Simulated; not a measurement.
# Mo2N monolayer: phonon inputs changed

Aim: a phonon run on Mo2N monolayer at the usual settings, then tests of other inputs against it.

Main program and level: unnamed code; DFT LDA, scalar-relativistic, plane waves, PAW.

### 1. Set-up

The cell holds 3 atoms: 1 N and 2 Mo. Its edges and angles: a = 2.758 Å, b = 2.758 Å, c = 28.600 Å, α = 90.0°, β = 90.0°, γ = 120.0°. Vacuum lies along c.

### 2. Zone-centre response

The cell comes from relaxations at this level that are not shown. The zone centre comes first: it holds the modes that light can see, as far as symmetry allows. No field response is asked, since the mesh shows no gap.

File input.yaml:

```yaml
crystal:
  lattice:
    - [2.757847435, 0.0, 0.0]
    - [-1.3789237175, 2.3883659385, 0.0]
    - [0.0, 0.0, 28.6]
  atoms:
    - { symbol: "N", position: [0.0, 0.0, 0.3496503497] }
    - { symbol: Mo, position: [0.3333333333, 0.6666666667, 0.3975955887] }
    - { symbol: Mo, position: [0.6666666667, 0.3333333333, 0.3017051106] }
  periodic: [true, true, false]
kpoints:
  mp_grid: { grid: [18, 18, 1] }
hamiltonian:
  xc: lda
scf:
  occupations: { method: methfessel_paxton, width: 0.15 }
output:
  eigenvalues: true
phonons:
  method: dfpt
```

Command:

```
$ dft run input.yaml --threads 8 --pin off --max-ram 14336MiB --backend cpu --events-out ev --progress --plain --runs-dir out
```

Numbers of over 12 decimals in the logs are rounded to 6 here.

The program printed:

```text
Warning: crystal.symmetry: narrowed to the stabiliser of the run's FFT grids — unitary ops 12 → 6. A phonons.method: dfpt run fills in the rows of the dynamical matrix that it does not solve by its symmetry operations, which is exact only for operations that map its FFT grids onto themselves: filled in by any other, the frequencies could depend on the order in which like atoms are typed, or, by more than the grids' own error, on where the crystal sits among the grids' points. Excluded: 6 operations. The run can therefore solve more perturbations, solve them on more k-points, or both, and cost more. [rest of the remark cut]
Engine: dft, aarch64-unknown-linux-gnu
Pseudopotentials: kind: paw
Pseudopotential: N, paw, valence charge 5, recommended cutoff 420 eV (normal), N.paw
Pseudopotential: Mo, paw, valence charge 14, recommended cutoff 420 eV (normal), Mo.paw
Functional definition: SPW92
  exchange = slater_x
  correlation = pw_c
Crystal: 3 atoms, lattice volume = 188.381 Å³
Basis set: ecut = 420 eV, 3677 PW (Γ), exchange–correlation on 40×40×384 points (8 copies of the dense FFT grid, shifted against one another)
Bands: 21, of which v1, the nominal top of the filled ones, is band 17 counted from 1 (16 counted from 0)
Symmetry: 12 space group operations
k-points: 91 of 324 (irreducible under 2 space group operations, time reversal used)
Non-local potential: N, projectors of the file, l = 0: 2, l = 1: 2, l = 2: 1
Non-local potential: Mo, projectors of the file, l = 0: 3, l = 1: 2, l = 2: 2, l = 3: 1
PAW form: soft (Blöchl's): semilocal exchange-correlation on the pseudo side does not see the compensation charge
PAW frozen core: N, regenerated for the run's functional, and the local potential with it (the file was generated under x = pbe(κ = 0.804, μ = 0.219515), c = pbe(β = 0.066725))
PAW frozen core: Mo, regenerated for the run's functional, and the local potential with it (the file was generated under x = pbe(κ = 0.804, μ = 0.219515), c = pbe(β = 0.066725))
PAW one-centre angular grid: N, 110 points (default); XC on 64 Gauss nodes
PAW one-centre angular grid: Mo, 590 points (default); XC on 64 Gauss nodes
Initial density: superposition of atomic densities (neutral atoms: chi_scale 0, normalization atom), corrected by the library's trained network
Initial wavefunctions: pseudopotential atomic-orbital guess
Functional: x = slater, c = lda
SCF iter   1: F=—  HF=-10057.593510 eV  |F-HF|=—  |Δ(HF+E_count)|=         —  Δρ=8.54e-3  dr2=1.56e-1  ethr=1.77e-3  ⟨swp⟩=12.4  Hψ=15509  notcnv=0
preconditioner: auto → LDOS  [metal: Δε(μ)=0.063 eV  Ē_g=6.817 eV  σ=0.150 eV  W_gap=0.35  n_scr=18 (ndim 8)  ℏωp=11.2 eV  f_vac=0.745  D(μ)=2.60/eV (n_scr^D=14)  β→1.0]
SCF iter   2: F=—  HF=-10057.570561 eV  |F-HF|=—  |Δ(HF+E_count)|=   2.29e-2  S|Δr|=    0.00e0  Δρ=4.16e-3  dr2=2.16e-2  ethr=4.73e-4  ⟨swp⟩=3.4  Hψ=5022  notcnv=0  defer=4
SCF iter   3: F=—  HF=-10057.564440 eV  |F-HF|=—  |Δ(HF+E_count)|=   6.12e-3  S|Δr|=    0.00e0  Δρ=6.83e-4  dr2=1.15e-3  ethr=6.56e-5  ⟨swp⟩=3.7  Hψ=4241  notcnv=0  defer=4
SCF iter   4: F=—  HF=-10057.564255 eV  |F-HF|=—  |Δ(HF+E_count)|=   1.85e-4  S|Δr|=    0.00e0  Δρ=2.14e-4  dr2=3.32e-4  ethr=3.48e-6  ⟨swp⟩=3.3  Hψ=4284  notcnv=0  defer=4
SCF iter   5: F=—  HF=-10057.564210 eV  |F-HF|=—  |Δ(HF+E_count)|=   4.54e-5  S|Δr|=    0.00e0  Δρ=5.78e-5  dr2=1.32e-5  ethr=1.01e-6  ⟨swp⟩=3.9  Hψ=3979  notcnv=0  defer=4
SCF iter   6: F=—  HF=-10057.564207 eV  |F-HF|=—  |Δ(HF+E_count)|=   3.11e-6  S|Δr|=    0.00e0  Δρ=1.76e-5  dr2=1.15e-6  ethr=3.99e-8  ⟨swp⟩=3.9  Hψ=4489  notcnv=0  defer=4
SCF iter   7: F=—  HF=-10057.564359 eV  |F-HF|=—  |Δ(HF+E_count)|=   1.52e-4  S|Δr|=    0.00e0  Δρ=5.41e-6  dr2=5.23e-8  ethr=3.47e-9  ⟨swp⟩=3.7  Hψ=4306  notcnv=0  defer=4
SCF iter   8: F=—  HF=-10057.564359 eV  |F-HF|=—  |Δ(HF+E_count)|=   4.42e-8  S|Δr|=    0.00e0  Δρ=9.39e-7  dr2=1.29e-9  ethr=1.59e-10  ⟨swp⟩=3.8  Hψ=4508  notcnv=0  defer=4
SCF iter   9: F=—  HF=-10057.564359 eV  |F-HF|=—  |Δ(HF+E_count)|=   1.36e-8  S|Δr|=    0.00e0  Δρ=2.02e-7  dr2=7.23e-11  ethr=3.92e-12  ⟨swp⟩=4.1  Hψ=4770  notcnv=0  defer=4
SCF iter  10: F=-10057.564359 eV  HF=-10057.564359 eV  |F-HF|=2.73e-11  |Δ(HF+E_count)|=  3.33e-10  S|Δr|=    0.00e0  Δρ=5.79e-8  dr2=4.47e-12  ethr=1.00e-12  ⟨swp⟩=16.4  Hψ=16995  notcnv=0
SCF 1 converged in 10 iterations: F = -10057.564359 eV  dr2 = 4.47e-12
  greatest PAW one-centre occupation: 0.999 electrons in one spin orbital (limit 2), on the Mo atom at site 2 (counted from 0), in its partial waves of l = 0
DFPT response loops at Γ: preconditioner auto → none (partly filled bands, converged f_vac=0.742); β = 0.50; Broyden in place of MSR1
SCF converged after 10 iterations
Stability not checked: this state was not tested for a lower state beside it, because cold or Methfessel-Paxton smearing, or corrected tetrahedra, fill the levels in a way that the test cannot read (fill_not_monotonic; see scf.lower_state_search)
Free energy (F): -10057.564359 eV
Harris-Foulkes:  -10057.564359 eV  (|F-HF|=2.73e-11)
Internal energy: -10057.563677 eV  (E = F + TS)
E sigma→0 (E₀):  -10057.564189 eV
Entropy (-TS):   -0.000683 eV (-0.228 meV/atom)
Fermi energy:    -5.366019 eV
--- Per-component energies (eV) ---
  E_band       = -938.854352
  E_kinetic    = 1016.621290
  E_local      = -85568.259787  (includes V_loc(G=0)·N_el)
  E_nonlocal   = 343.849753
  E_hartree    = 42058.078935
  E_xc         = -423.255276
  E_vxc        = -531.957304  (∫ρ·V_xc dr)
  E_paw        = -6297.282828  (= ΣΔE_a)
  E_vpaw       = -315.266589  (= ΣTr[D̂ρ^β])
  E_aug_tail   = 0.000189  (compensation charges beyond the density's cutoff)
  E_ewald      = 38811.658371
  E_core_change = 1.025676  (= ΣΔE_core)
  E_smearing   = -0.000683  (= −TS)
  E_closure    = 0.000000  (closes the sum)
  Σ components = -10057.564359   (vs F -10057.564359, Δ=0.00e0)
--- Band table (eV; the first three rows and the last of 91) ---
  k-point 0: bands = [... 13 lower, -6.6899, -6.6899, -6.4672, -6.3908, -5.7839, -4.9249, -4.9249, -4.4290]
  k-point 1: bands = [... 13 lower, -6.9818, -6.5822, -6.4103, -6.3947, -5.8468, -5.0400, -5.0208, -4.3021]
  k-point 2: bands = [... 13 lower, -7.4760, -6.6668, -6.3309, -6.2640, -5.7642, -5.1149, -5.1144, -4.1089]
  k-point 90: bands = [... 13 lower, -7.3480, -6.9510, -6.5795, -5.3088, -4.0877, -3.6892, -2.4845, -2.2970]
--- Phonons (Γ-DFPT): 6 representative perturbations + reference, on 91 of 324 k-points (Σ response iterations 34) ---
  ASR residual: 3.114e-5 → 0.000e0 eV/Å²; symmetrization residual: 9.110e-6 eV/Å²
  The last average, over the group as it would stand without the narrowing to the FFT grids, took up to 5.276e-7 eV/Å² of the zone centre's force constants
  ASR residual per site (eV/Å²): 3.11e-5 5.85e-6 6.91e-6
  Γ frequencies (cm⁻¹): 0.00 0.00 0.00 133.64 133.64 191.05 289.79 289.79 638.78
  non-analytic LO–TO correction: not included (Born effective charges unavailable; polar crystals: no LO–TO splitting at Γ)
```

Wall time 41 s (8 threads of Arm Neoverse V2, shared host); peak memory 1.3 GiB.

This step gave:

| Item | Value |
| --- | --- |
| gap on the k-mesh | 0 eV |
| sum-rule residual before enforcement | 3.11e-5 eV/Å² |
| point group | -3m |
| area per atom | 2.196 Å² |
| highest optical mode at the zone centre (no LO-TO term) | 638.8 cm⁻¹ |
| lowest optical zone-centre mode | 133.6 cm⁻¹ |

Patterns of degenerate modes are one choice out of their space. Modes at Γ, with each element's share of the kinetic energy:

| mode | frequency (cm⁻¹) | symmetry | N % | Mo % |
| --- | --- | --- | --- | --- |
| 1 | 0.0 | acoustic | 7 | 93 |
| 2 | 0.0 | acoustic | 7 | 93 |
| 3 | 0.0 | acoustic | 7 | 93 |
| 4 | 133.6 | Eg | 0 | 100 |
| 5 | 133.6 | Eg | 0 | 100 |
| 6 | 191.1 | A1g | 0 | 100 |
| 7 | 289.8 | Eu | 93 | 7 |
| 8 | 289.8 | Eu | 93 | 7 |
| 9 | 638.8 | A2u | 93 | 7 |

Displacements in mode 4 (133.6 cm⁻¹), the largest set to 1:
```
N1   0.00  0.00  0.00
Mo2 -1.00 -0.95  0.00
Mo3  1.00  0.95  0.00
```

Displacements in mode 7 (289.8 cm⁻¹), the largest set to 1:
```
N1   0.00  1.00  0.00
Mo2  0.00 -0.07  0.00
Mo3  0.00 -0.07  0.00
```

Before it was imposed, the acoustic sum rule was missed by 3.1e-5 eV/Å². Small misses are needed for a sound result but don't prove that mesh and cutoff are converged. The lowest optical mode is real, 134 cm⁻¹.

### 3. Phonons on a q mesh

Stability and thermal properties need the whole zone. Linear response on a 6×6×1 q mesh gives force constants as far as a supercell of that size would.

Edit input.yaml of step 2 so:

```diff
@@ -20 +20,10 @@
   method: dfpt
+  qmesh: [6, 6, 1]
+  temperatures: { t_max: 1000, t_step: 50 }
+  qpath:
+    path:
+      - [0.0, 0.0, 0.0]
+      - [0.5, 0.0, 0.0]
+      - [0.33333333, 0.33333333, 0.0]
+      - [0.0, 0.0, 0.0]
+    npoints: 10
```

The program printed:

```text
[...]
Crystal: 3 atoms, lattice volume = 188.381 Å³
Basis set: ecut = 420 eV, 3677 PW (Γ), exchange–correlation on 40×40×384 points (8 copies of the dense FFT grid, shifted against one another)
Bands: 21, of which v1, the nominal top of the filled ones, is band 17 counted from 1 (16 counted from 0)
Symmetry: 12 space group operations
k-points: 37 of 324 (irreducible under 6 space group operations, time reversal used)
[...]
SCF iter   1: F=—  HF=-10057.593403 eV  |F-HF|=—  |Δ(HF+E_count)|=         —  Δρ=8.54e-3  dr2=1.56e-1  ethr=1.77e-3  ⟨swp⟩=12.5  Hψ=6293  notcnv=0
[...]
SCF iter  10: F=-10057.564359 eV  HF=-10057.564359 eV  |F-HF|=5.82e-11  |Δ(HF+E_count)|=  5.73e-10  S|Δr|=    0.00e0  Δρ=5.83e-8  dr2=8.39e-12  ethr=1.00e-12  ⟨swp⟩=15.2  Hψ=7736  notcnv=0
SCF 1 converged in 10 iterations: F = -10057.564359 eV  dr2 = 8.39e-12
[...]
phonons: the bands overlap, so this run is a metal and interpolates without the dipole-dipole term. If the crystal is really an insulator or semiconductor, its LO-TO splitting is missing
NSCF: frozen V_eff on 37 k-points
[...]
DFPT response loops at q = (0, 0, 0) (fractional): preconditioner auto → none (partly filled bands, converged f_vac=0.742); β = 0.50; Broyden in place of MSR1
[...]
SCF converged after 10 iterations
[...]
Free energy (F): -10057.564359 eV
[...]
Internal energy: -10057.563677 eV  (E = F + TS)
E sigma→0 (E₀):  -10057.564189 eV
Entropy (-TS):   -0.000683 eV (-0.228 meV/atom)
Fermi energy:    -5.366017 eV
[...]
--- Band table (eV; the first three rows and the last of 37) ---
  k-point 0: bands = [... 13 lower, -6.6899, -6.6899, -6.4672, -6.3908, -5.7839, -4.9249, -4.9249, -4.4290]
  k-point 1: bands = [... 13 lower, -6.9818, -6.5822, -6.4103, -6.3947, -5.8468, -5.0400, -5.0208, -4.3021]
  k-point 2: bands = [... 13 lower, -7.4760, -6.6668, -6.3309, -6.2640, -5.7642, -5.1149, -5.1144, -4.1089]
  k-point 36: bands = [... 13 lower, -7.0109, -7.0109, -6.7174, -4.5832, -4.5832, -3.4480, -3.4480, -2.3339]
--- Phonons (Γ-DFPT): 6 representative perturbations + reference (Σ response iterations 32) ---
  ASR residual: 1.187e-4 → 0.000e0 eV/Å²; symmetrization residual: 2.710e-6 eV/Å²
[...]
ASR residual per site (eV/Å²): 4.74e-5 1.19e-4 1.18e-4
  Γ frequencies (cm⁻¹): 0.00 0.00 0.00 133.64 133.64 191.05 289.79 289.79 638.77
--- Phonons (arbitrary-q DFPT): 7 irreducible q on the 6×6×1 mesh ---
  q = [0.0000, 0.0000, 0.0000] (star 1, of the zone-centre solve; hermiticity 2.77e-7, symmetrization 9.21e-14, taken by the last average 1.43e-8): -0.00 -0.00 0.00 133.64 133.64 191.05 289.79 289.79 638.77
  q = [0.0000, 0.1667, 0.0000] (star 6, 9 solved perturbations on 171 of 324 k-point pairs; hermiticity 7.51e-7, symmetrization 8.33e-11, taken by the last average 1.56e-7): 45.60 72.32 93.46 124.62 155.75 195.79 314.40 382.43 618.81
[...]
q = [0.1667, 0.1667, 0.0000] (star 6, 6 solved perturbations in 1485 linear systems a pass and spin channel, the states on 324 of 324 k-point pairs; hermiticity 4.29e-7, symmetrization 1.49e-10, taken by the last average 6.49e-8): 63.54 84.38 129.42 132.80 197.76 228.78 339.16 476.31 601.75
[...]
sum rule: each row above includes the acoustic sum rule's correction from the zone centre's row sums; it moved no ω² by more than (0.96 cm⁻¹)²
  mesh force constants: q→R imaginary residual 3.76e-18; ASR residual 1.187e-4 → 0.000e0 eV/Å²; symmetrization residual 5.329e-15 eV/Å²
  interpolated dispersion: 31 rows × 9 modes
  density of states and harmonic sums: on the 30×30×1 q-mesh, interpolated from the force constants of a 6×6×1 supercell (no non-analytic term)
  largest difference from the sums on the solved wave vectors: F 2.16e-2 eV, S 2.56e-5 and C_V 4.02e-6 eV/K
  zero-point energy: 0.146229 eV/cell   skipped modes (ω ≤ 0): 20, of them read as no rigid motion or as one in doubt: 17 (2.000e-1 modes/cell left out, lowest -38.29 cm⁻¹)   left out of the sums: 2.26e-2 of the cell's modes: C_V's classical limit lies that fraction below 3 k_B per atom; for a crystal, a wire or a layer, F and S can be off by more, and a phonons.interpolated_qmesh denser along its periods is the remedy for the sampling
```

Run time: 8.4 min. Hardware: 8 threads; peak memory 2.7 GiB; 65 min of CPU time.

Numbers from this step:

```yaml
sum_rule_residual_before_enforcement: 1.19e-4 eV/Å²
lowest_frequency_on_the_path: -38.29 cm⁻¹
highest_frequency_on_the_path_or_at_a_solved_wavevector: 638.8 cm⁻¹
lowest_mode_on_the_q_mesh_acoustic_modes_at_gamma_apart: -8.76 cm⁻¹
```

Frequencies (cm⁻¹) solved at each irreducible wavevector; negative means imaginary. Frequencies by wavevector, by row:

| q in reciprocal lattice units | star | mode 1 | mode 2 | mode 3 | mode 4 | mode 5 | mode 6 | mode 7 | mode 8 | mode 9 |
| --- | --- | --- | --- | --- | --- | --- | --- | --- | --- | --- |
| 0 0 0 | 1 | 0 | 0 | 0 | 133.6 | 133.6 | 191.1 | 289.8 | 289.8 | 638.8 |
| 0 0.1667 0 | 6 | 45.6 | 72.3 | 93.5 | 124.6 | 155.8 | 195.8 | 314.4 | 382.4 | 618.8 |
| 0 0.3333 0 | 6 | -8.8 | 121.9 | 155.4 | 158.8 | 193.7 | 238.3 | 352 | 528.9 | 591.8 |
| 0 -0.5 0 | 3 | 66.6 | 146.9 | 173 | 205 | 206.1 | 256.7 | 381.6 | 525.4 | 614.5 |
| 0.1667 0.1667 0 | 6 | 63.5 | 84.4 | 129.4 | 132.8 | 197.8 | 228.8 | 339.2 | 476.3 | 601.8 |
| 0.1667 0.3333 0 | 12 | 32.2 | 136.8 | 180.3 | 188.5 | 219.2 | 250 | 413.3 | 535 | 588.4 |
| 0.3333 0.3333 0 | 2 | 109 | 109 | 199.7 | 204.9 | 204.9 | 260.4 | 521.9 | 521.9 | 560 |

Symmetry leaves 7 wavevectors to solve. The lowest mode among them, the acoustic zeros apart, lies at q = (0, 0.333, 0) and is slightly imaginary, 8.8i cm⁻¹, too near zero to call. Between them the interpolated path dips to 38i cm⁻¹.

### 4. Test: a supercell key

The change under test: a supercell key. Against the base run the input also has no q mesh and a cap on SCF iterations.

input.yaml, the sections that differ from step 3:

```yaml
scf:
  occupations: { method: methfessel_paxton, width: 0.15 }
  max_iter: 80
phonons:
  method: dfpt
  supercell: [2, 2, 2]
# crystal, kpoints, hamiltonian, output: as in step 3
```

The program printed:

```text
Error: invalid value for `phonons.supercell`: set with method: dfpt — a finite-displacement knob: the key is read under method: fd alone, which displaces atoms in that supercell; dfpt displaces nothing. How far the force constants reach is set under fd by supercell's repeats or qmesh's divisions, and under dfpt by the divisions of qmesh, the mesh of wave vectors that it solves, the costly one; without qmesh dfpt forms no density of states and no thermodynamic sums. Remove supercell
```

Wall time 0.01 s (8 threads); peak memory 0.09 GiB.

The program refused the input before any cycle.

The program's message: “Error: invalid value for `phonons.supercell`: set with method: dfpt — a finite-displacement knob: the key is read under method: fd alone, which displaces atoms in that supercell; dfpt displaces nothin …”

The fault put into the input: a supercell asked of linear response.

(Continued in part 2 of 2.)

[Logs are printed without paths, hosts, clocks, repeated set-up lines and the standing remarks that a program may print on its own settings, such as how far it seeks lower states.]

[Hosts, paths, dates, database ids (printed as entryN), source tags and the programs' standing remarks are cut or masked in the printed files.]
